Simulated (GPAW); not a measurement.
**2H-NbOSe monolayer: work function by functional and basis**

Wanted: work functions and dipole of 2H-NbOSe monolayer, with the cost of each level.

Program: GPAW 26.7.0. Level of theory: GPAW, PAW setups; layer in a repeated cell with vacuum, relaxation of atoms and in-plane cell, in the first sound run; inputs show where later runs differ. Results are calculated unless marked as measured.

## (1) Set-up

The cell holds 3 atoms: 1 Se, 1 Nb and 1 O. Cell: a = 3.210 Å, b = 3.210 Å, c = 17.059 Å, α = 90.0°, β = 90.0°, γ = 120.0°. Vacuum lies along c.

Structure file:

```
Se Nb O
1.0
     3.21023    0.00000    0.00000
    -1.60512    2.78014    0.00000
     0.00000    0.00000   17.05930
Se Nb O
1 1 1
Cartesian
  0.0000 1.8534 7.0000
  0.0000 0.0000 8.9579
  0.0000 1.8534 10.0593
```

## (2) Relaxation

Forces are removed first; all later runs use this geometry.

File run.py:

```python
import json
import numpy as np
from ase import Atoms
from ase.filters import FrechetCellFilter
from ase.optimize import BFGS
from gpaw import GPAW, PW

slab = Atoms(
    ['Se', 'Nb', 'O'],
    positions=[
        [-0.00000, 1.85343, 7.00000],
        [0.00000, 0.00000, 8.95786],
        [-0.00000, 1.85343, 10.05929]],
    cell=[[3.21023, 0.0, 0.0], [-1.60512, 2.78014, 0.0], [0.0, 0.0, 17.0593]],
    pbc=[True, True, True])

slab.calc = GPAW(mode=PW(600), xc='PBE', kpts={'size': (12, 12, 1), 'gamma': True},
                 occupations={'name': 'fermi-dirac', 'width': 0.05}, nbands='160%',
                 convergence={'density': 1e-05}, maxiter=200,
                 symmetry={'tolerance': 1e-3}, txt='slab.txt')
result = {}
# The in-plane cell is free; stress needs a cell that repeats along all three vectors
path = []
opt = BFGS(FrechetCellFilter(slab, mask=[1, 1, 0, 0, 0, 1]), maxstep=0.2)
opt.attach(lambda: path.append((slab.get_potential_energy(), slab.positions.tolist(), slab.get_forces().tolist())))
result['relaxed'] = bool(opt.run(fmax=0.02, steps=45))
result['path'] = path
result['cell'] = slab.cell.tolist()
print('in-plane lattice', slab.cell.cellpar().round(4)[[0, 1, 5]])
energy = slab.get_potential_energy()
fermi = slab.calc.get_fermi_level()
v = slab.calc.get_electrostatic_potential().mean((0, 1)) - fermi
n = slab.calc.get_pseudo_density().mean((0, 1))
L = slab.cell[2, 2]
z = np.arange(len(v)) * L / len(v)
low, high = slab.positions[:, 2].min(), slab.positions[:, 2].max()
below, above = np.interp([low - 4.8, high + 4.8], z, v)
slopes = [np.interp(x, z, np.gradient(v, z)) for x in (low - 4.8, high + 4.8)]
eps = np.array([[slab.calc.get_eigenvalues(k, s) for k in range(len(slab.calc.get_ibz_k_points()))]
                for s in range(slab.calc.get_number_of_spins())]) - fermi
top, bottom = eps[eps < 0].max(), eps[eps > 0].min()
dipole = slab.get_dipole_moment()[2]
print(f'energy {energy:.4f} eV, Fermi level {fermi:.4f} eV, dipole {dipole:.5f} e A')
print(f'potential 4.8 A off the faces, from the Fermi level: lower {below:.4f} eV, upper {above:.4f} eV')
print(f'slope of the potential there: lower {slopes[0]:.5f}, upper {slopes[1]:.5f} eV/A')
print(f'nearest levels on the mesh: {top:.4f} and {bottom:.4f} eV')
print('magnetic moment', round(slab.get_magnetic_moment(), 3))
result.update(energy=energy, fermi=fermi, dipole=dipole, below=below, above=above, slopes=slopes, edges=[top, bottom],
              z=z.tolist(), v=v.tolist(), n=n.tolist(), positions=slab.positions.tolist(),
              forces=slab.get_forces(apply_constraint=False).tolist(), moments=slab.get_magnetic_moments().tolist())
json.dump(result, open('result.json', 'w'))
```

Launch:

```sh
OMP_NUM_THREADS=1 OPENBLAS_NUM_THREADS=1 python run.py
```

The program printed:

```text
Step          Energy          fmax
BFGS:    0      -23.241114        1.831191
BFGS:    1      -23.330232        1.475588
BFGS:    2      -23.442359        0.431611
BFGS:    3      -23.452865        0.222525
BFGS:    4      -23.456566        0.172510
BFGS:    5      -23.468024        0.027882
BFGS:    6      -23.468043        0.011537
in-plane lattice [  3.1992   3.1992 120.0001]
energy -23.4487 eV, Fermi level -1.0651 eV, dipole -0.02095 e A
potential 4.8 A off the faces, from the Fermi level: lower 5.3423 eV, upper 5.4585 eV
slope of the potential there: lower -0.02546, upper -0.02479 eV/A
nearest levels on the mesh: -0.0008 and 0.0434 eV
magnetic moment 0.0
```

Elapsed: 4 min, on 1 thread of Arm Neoverse V1, shared host; peak memory 0.36 GiB.

Numbers from this step:

```
dipole along the normal                    : -0.02095 e·Å
levels nearest the Fermi level on the mesh : -7.91e-4, 0.04336 eV from the Fermi level
```

Electrostatic potential energy of an electron (without an applied field's), less the Fermi level, planar mean against z:

```tsv
z (Å)	electrostatic potential energy of an electron (without an applied field's), less the Fermi level, planar mean (eV)
0	5.40
1	5.38
2	5.35
3	5.32
4	5.30
5	5.18
6	3.27
7	-20.1
8	-4.03
9	-22.4
10	-10.7
11	4.97
12	5.51
13	5.50
14	5.48
15	5.45
16	5.43
```

Pseudo valence density, planar mean against z:

```tsv
z (Å)	pseudo valence density, planar mean (e/Å³)
0.00	0
0.52	0
0.87	0
1.39	0
1.74	0
2.26	0
2.79	6.3e-6
3.13	1.7e-5
3.66	7.7e-5
4.18	3.9e-4
4.53	0.00112
5.05	0.00554
5.40	0.0162
5.92	0.0783
6.44	0.294
6.79	0.398
7.31	0.348
7.83	0.418
8.18	0.407
8.70	1.06
9.05	1.34
9.57	0.832
10.10	0.780
10.44	0.325
10.97	0.0465
11.49	0.00686
11.84	0.00202
12.36	3.3e-4
12.71	1.0e-4
13.23	1.9e-5
13.75	2.9e-6
14.10	0
14.62	0
15.14	0
15.49	0
16.01	0
16.36	0
16.89	0
```

The relaxation lowered the energy of the cell by 0.229 eV (energies extrapolated to zero smearing; the optimiser's log prints free energies). The largest force left on a free atom is 0.012 eV/Å.

## (3) Plane waves, PBE

With the geometry fixed, the planar mean of the potential gives the vacuum level on each side.

This step: GPAW, PAW setups; slab in vacuum (GPAW 26.7.0).

The cell differs from the one that the last finished run ended in (c 17.059 → 16.822 Å).

Changes to run.py since step 2:

```diff
@@ -3,4 +3,2 @@
 from ase import Atoms
-from ase.filters import FrechetCellFilter
-from ase.optimize import BFGS
 from gpaw import GPAW, PW
@@ -10,21 +8,14 @@
     positions=[
-        [-0.00000, 1.85343, 7.00000],
-        [0.00000, 0.00000, 8.95786],
-        [-0.00000, 1.85343, 10.05929]],
-    cell=[[3.21023, 0.0, 0.0], [-1.60512, 2.78014, 0.0], [0.0, 0.0, 17.0593]],
-    pbc=[True, True, True])
+        [-0.00000, 1.84707, 7.00000],
+        [0.00000, 0.00000, 8.82924],
+        [-0.00000, 1.84707, 9.82227]],
+    cell=[[3.19921, -0.0, 0.0], [-1.59961, 2.7706, 0.0], [0.0, 0.0, 16.8223]],
+    pbc=[True, True, False])
 
-slab.calc = GPAW(mode=PW(600), xc='PBE', kpts={'size': (12, 12, 1), 'gamma': True},
+slab.calc = GPAW(mode=PW(500), xc='PBE', kpts={'size': (12, 12, 1), 'gamma': True},
                  occupations={'name': 'fermi-dirac', 'width': 0.05}, nbands='160%',
                  convergence={'density': 1e-05}, maxiter=200,
+                 poissonsolver={'dipolelayer': 'xy'},
                  symmetry={'tolerance': 1e-3}, txt='slab.txt')
 result = {}
-# The in-plane cell is free; stress needs a cell that repeats along all three vectors
-path = []
-opt = BFGS(FrechetCellFilter(slab, mask=[1, 1, 0, 0, 0, 1]), maxstep=0.2)
-opt.attach(lambda: path.append((slab.get_potential_energy(), slab.positions.tolist(), slab.get_forces().tolist())))
-result['relaxed'] = bool(opt.run(fmax=0.02, steps=45))
-result['path'] = path
-result['cell'] = slab.cell.tolist()
-print('in-plane lattice', slab.cell.cellpar().round(4)[[0, 1, 5]])
 energy = slab.get_potential_energy()
```

The program printed:

```text
energy -23.1022 eV, Fermi level -1.0061 eV, dipole -0.01509 e A
potential 4.8 A off the faces, from the Fermi level: lower 5.2497 eV, upper 5.5610 eV
slope of the potential there: lower -0.00012, upper 0.00073 eV/A
nearest levels on the mesh: -0.0004 and 0.0437 eV
magnetic moment 0.0
```

Elapsed: 37 s, on 1 thread; peak memory 0.21 GiB.

This step gave:

| Quantity | Value |
| --- | --- |
| dipole along the normal | -0.01509 e·Å |
| levels nearest the Fermi level on the mesh | -4.04e-4, 0.04366 eV from the Fermi level |
| upper work function | 5.561 eV |
| lower work function | 5.250 eV |

The electrostatic potential energy of an electron (without an applied field's), less the Fermi level, planar mean by z:

```tsv
z (Å)	electrostatic potential energy of an electron (without an applied field's), less the Fermi level, planar mean (eV)
0.0	5.41
0.5	5.25
1.0	5.25
1.5	5.25
2.0	5.25
2.5	5.25
3.0	5.25
3.5	5.25
4.0	5.24
4.5	5.22
5.0	5.11
5.5	4.62
6.0	2.37
6.5	-6.81
7.0	-21.8
7.5	-8.30
8.0	-4.92
8.5	-16.8
9.0	-20.9
9.5	-11.6
10.0	-7.25
10.5	3.28
11.0	5.18
11.5	5.49
12.0	5.55
12.5	5.56
13.0	5.56
13.5	5.56
14.0	5.56
14.5	5.56
15.0	5.56
15.5	5.56
16.0	5.56
16.5	5.53
```

The pseudo valence density, planar mean by z:

```tsv
z (Å)	pseudo valence density, planar mean (e/Å³)
0.00	0
0.56	1.5e-6
1.12	0
1.68	2.2e-6
2.24	0
2.80	1.1e-5
3.36	4.6e-5
3.93	2.6e-4
4.67	0.00256
5.23	0.0143
5.79	0.0778
6.36	0.314
6.92	0.237
7.48	0.476
8.04	0.400
8.60	1.09
9.16	1.03
9.72	0.906
10.28	0.376
10.84	0.0473
11.40	0.00606
11.96	8.5e-4
12.71	6.8e-5
13.27	9.4e-6
13.83	3.5e-6
14.39	0
14.95	0
15.51	0
16.07	0
16.64	0
```

The potential is flat to 7.3e-4 eV/Å where it is read, so the vacuum is wide enough.

## (4) OptPBE vdW: xc = "optPBE-vdW"

The same geometry under optPBE-vdW, to see how far the functional moves the levels against the vacuum (the van der Waals functionals take revPBE setups).

Changes to run.py since step 3:

```diff
@@ -14,3 +14,3 @@
 
-slab.calc = GPAW(mode=PW(500), xc='PBE', kpts={'size': (12, 12, 1), 'gamma': True},
+slab.calc = GPAW(mode=PW(500), xc='optPBE-vdW', kpts={'size': (12, 12, 1), 'gamma': True},
                  occupations={'name': 'fermi-dirac', 'width': 0.05}, nbands='160%',
```

The program printed:

```text
energy -50.4322 eV, Fermi level -1.1764 eV, dipole -0.01733 e A
potential 4.8 A off the faces, from the Fermi level: lower 5.4539 eV, upper 5.8110 eV
slope of the potential there: lower -0.00015, upper 0.00074 eV/A
nearest levels on the mesh: -0.0001 and 0.0026 eV
magnetic moment 0.0
```

Run time: 47 s. Hardware: 1 thread; peak memory 0.36 GiB.

This step gave:

| Quantity | Value |
| --- | --- |
| dipole along the normal | -0.01733 e·Å |
| levels nearest the Fermi level on the mesh | -5.05e-5, 0.002639 eV from the Fermi level |
| upper work function | 5.811 eV |
| lower work function | 5.454 eV |

Electrostatic potential energy of an electron (without an applied field's), less the Fermi level, planar mean against z:

```tsv
z (Å)	electrostatic potential energy of an electron (without an applied field's), less the Fermi level, planar mean (eV)
0.0	5.63
0.5	5.45
1.0	5.45
1.5	5.45
2.0	5.45
2.5	5.45
3.0	5.45
3.5	5.45
4.0	5.45
4.5	5.42
5.0	5.29
5.5	4.77
6.0	2.46
6.5	-6.76
7.0	-21.8
7.5	-8.31
8.0	-4.96
8.5	-16.9
9.0	-20.9
9.5	-11.6
10.0	-7.13
10.5	3.44
11.0	5.40
11.5	5.73
12.0	5.79
12.5	5.81
13.0	5.81
13.5	5.81
14.0	5.81
14.5	5.81
15.0	5.81
15.5	5.81
16.0	5.81
16.5	5.78
```

The pseudo valence density, planar mean oscillates, so the rows of the table below give means over windows of 1 Å about each position, cut where the curve ends. Its maxima inside the range that stand out by 2 % of the span (Å: e/Å³): 6.5: 0.398, 7.5: 0.476, 8.8: 1.36, 9.7: 0.907. Its minima: 6.9: 0.237, 7.9: 0.389, 9.3: 0.847.

The pseudo valence density, planar mean by z; means over each step:

```tsv
z (Å)	pseudo valence density, planar mean (e/Å³)
3	3.2e-5
4	5.9e-4
5	0.0112
6	0.167
7	0.352
8	0.503
9	1.09
10	0.645
11	0.0481
12	0.00145
13	5.3e-5
```

Force by atom:

```tsv
atom	x (eV/Å)	y (eV/Å)	z (eV/Å)	size
Se1	0.000	0.000	-0.290	0.290
Nb2	0.000	0.000	0.117	0.117
O3	0.000	0.000	0.195	0.195
```

The upper face's work function is 5.811 eV, against 5.561 eV in the first plane-wave PBE run at this geometry.

## (5) Self-consistent run: xc = "revPBE"

The same geometry under revPBE, to see how far the functional moves the levels against the vacuum.

Changes to run.py since step 4:

```diff
@@ -14,3 +14,3 @@
 
-slab.calc = GPAW(mode=PW(500), xc='optPBE-vdW', kpts={'size': (12, 12, 1), 'gamma': True},
+slab.calc = GPAW(mode=PW(500), xc='revPBE', kpts={'size': (12, 12, 1), 'gamma': True},
                  occupations={'name': 'fermi-dirac', 'width': 0.05}, nbands='160%',
```

The program printed:

```text
energy -22.0779 eV, Fermi level -0.8922 eV, dipole -0.01338 e A
potential 4.8 A off the faces, from the Fermi level: lower 5.1394 eV, upper 5.4157 eV
slope of the potential there: lower -0.00012, upper 0.00073 eV/A
nearest levels on the mesh: -0.0027 and 0.0006 eV
magnetic moment 0.0
```

The job ended after 37 s (1 thread; peak memory 0.21 GiB).

Numbers from this step:

```yaml
dipole_along_the_normal: -0.01338 e·Å
levels_nearest_the_fermi_level_on_the_mesh: -0.002655, 5.89e-4 eV from the Fermi level
upper_work_function: 5.416 eV
lower_work_function: 5.139 eV
```

The upper face's work function is 5.416 eV, against 5.561 eV in the first plane-wave PBE run at this geometry.

## (6) Self-consistent run: xc = "LDA"

The same geometry under LDA, to see how far the functional moves the levels against the vacuum.

Changes to run.py since step 5:

```diff
@@ -14,3 +14,3 @@
 
-slab.calc = GPAW(mode=PW(500), xc='revPBE', kpts={'size': (12, 12, 1), 'gamma': True},
+slab.calc = GPAW(mode=PW(500), xc='LDA', kpts={'size': (12, 12, 1), 'gamma': True},
                  occupations={'name': 'fermi-dirac', 'width': 0.05}, nbands='160%',
```

The program printed:

```text
energy -25.6565 eV, Fermi level -1.3431 eV, dipole -0.01929 e A
potential 4.8 A off the faces, from the Fermi level: lower 5.5490 eV, upper 5.9460 eV
slope of the potential there: lower -0.00011, upper 0.00073 eV/A
nearest levels on the mesh: -0.0027 and 0.0040 eV
magnetic moment 0.0
```

The job ended after 36 s (1 thread; peak memory 0.2 GiB).

Numbers from this step:

```
dipole along the normal                    : -0.01929 e·Å
levels nearest the Fermi level on the mesh : -0.002670, 0.004040 eV from the Fermi level
upper work function                        : 5.946 eV
lower work function                        : 5.549 eV
```

The upper face's work function is 5.946 eV, against 5.561 eV in the first plane-wave PBE run at this geometry.

## (7) Self-consistent run: xc = "vdW-DF2"

The same geometry under vdW-DF2, to see how far the functional moves the levels against the vacuum (the van der Waals functionals take revPBE setups).

Changes to run.py since step 6:

```diff
@@ -14,3 +14,3 @@
 
-slab.calc = GPAW(mode=PW(500), xc='LDA', kpts={'size': (12, 12, 1), 'gamma': True},
+slab.calc = GPAW(mode=PW(500), xc='vdW-DF2', kpts={'size': (12, 12, 1), 'gamma': True},
                  occupations={'name': 'fermi-dirac', 'width': 0.05}, nbands='160%',
```

The program printed:

```text
energy -179.9813 eV, Fermi level -1.2528 eV, dipole -0.02183 e A
potential 4.8 A off the faces, from the Fermi level: lower 5.5610 eV, upper 6.0099 eV
slope of the potential there: lower -0.00043, upper 0.00078 eV/A
nearest levels on the mesh: -0.0264 and 0.0028 eV
magnetic moment 0.0
```

Wall time 85 s (1 thread); peak memory 0.36 GiB.

Numbers from this step:

```yaml
dipole_along_the_normal: -0.02183 e·Å
levels_nearest_the_fermi_level_on_the_mesh: -0.02642, 0.002820 eV from the Fermi level
upper_work_function: 6.010 eV
lower_work_function: 5.561 eV
```

The upper face's work function is 6.010 eV, against 5.561 eV in the first plane-wave PBE run at this geometry.

## (8) Self-consistent run: xc = "RPBE"

The same geometry under RPBE, to see how far the functional moves the levels against the vacuum.

Changes to run.py since step 7:

```diff
@@ -14,3 +14,3 @@
 
-slab.calc = GPAW(mode=PW(500), xc='vdW-DF2', kpts={'size': (12, 12, 1), 'gamma': True},
+slab.calc = GPAW(mode=PW(500), xc='RPBE', kpts={'size': (12, 12, 1), 'gamma': True},
                  occupations={'name': 'fermi-dirac', 'width': 0.05}, nbands='160%',
```

The program printed:

```text
energy -21.8893 eV, Fermi level -0.8764 eV, dipole -0.01312 e A
potential 4.8 A off the faces, from the Fermi level: lower 5.1327 eV, upper 5.4037 eV
slope of the potential there: lower -0.00013, upper 0.00072 eV/A
nearest levels on the mesh: -0.0031 and 0.0009 eV
magnetic moment 0.0
```

Wall time 38 s (1 thread); peak memory 0.21 GiB.

This step gave:

* dipole along the normal: -0.01312 e·Å
* levels nearest the Fermi level on the mesh: -0.003147, 9.14e-4 eV from the Fermi level
* upper work function: 5.404 eV
* lower work function: 5.133 eV

The upper face's work function is 5.404 eV, against 5.561 eV in the first plane-wave PBE run at this geometry.

## (9) Real-space grid: mode = "fd"

A real-space grid is a second complete basis, so it checks the plane-wave result.

Changes to run.py since step 8:

```diff
@@ -3,3 +3,3 @@
 from ase import Atoms
-from gpaw import GPAW, PW
+from gpaw import GPAW
 
@@ -14,3 +14,3 @@
 
-slab.calc = GPAW(mode=PW(500), xc='RPBE', kpts={'size': (12, 12, 1), 'gamma': True},
+slab.calc = GPAW(mode='fd', h=0.18, xc='PBE', kpts={'size': (12, 12, 1), 'gamma': True},
                  occupations={'name': 'fermi-dirac', 'width': 0.05}, nbands='160%',
```

The program printed:

```text
energy -23.6579 eV, Fermi level -5.4089 eV, dipole -0.01562 e A
potential 4.8 A off the faces, from the Fermi level: lower 5.2495 eV, upper 5.5682 eV
slope of the potential there: lower -0.00008, upper 0.00001 eV/A
nearest levels on the mesh: -0.0007 and 0.0436 eV
magnetic moment 0.0
```

Run time: 69 s. Hardware: 1 thread; peak memory 0.38 GiB.

Numbers from this step:

| Quantity | Value |
| --- | --- |
| dipole along the normal | -0.01562 e·Å |
| levels nearest the Fermi level on the mesh | -7.46e-4, 0.04359 eV from the Fermi level |
| upper work function | 5.568 eV |
| lower work function | 5.249 eV |

(Continued in part 2 of 2.)

[Logs are printed without paths, hosts, clocks, repeated set-up lines and the standing remarks that a program may print on its own settings, such as how far it seeks lower states.]

[Hosts, paths, dates, database ids (printed as entryN), source tags and the programs' standing remarks are cut or masked in the printed files.]
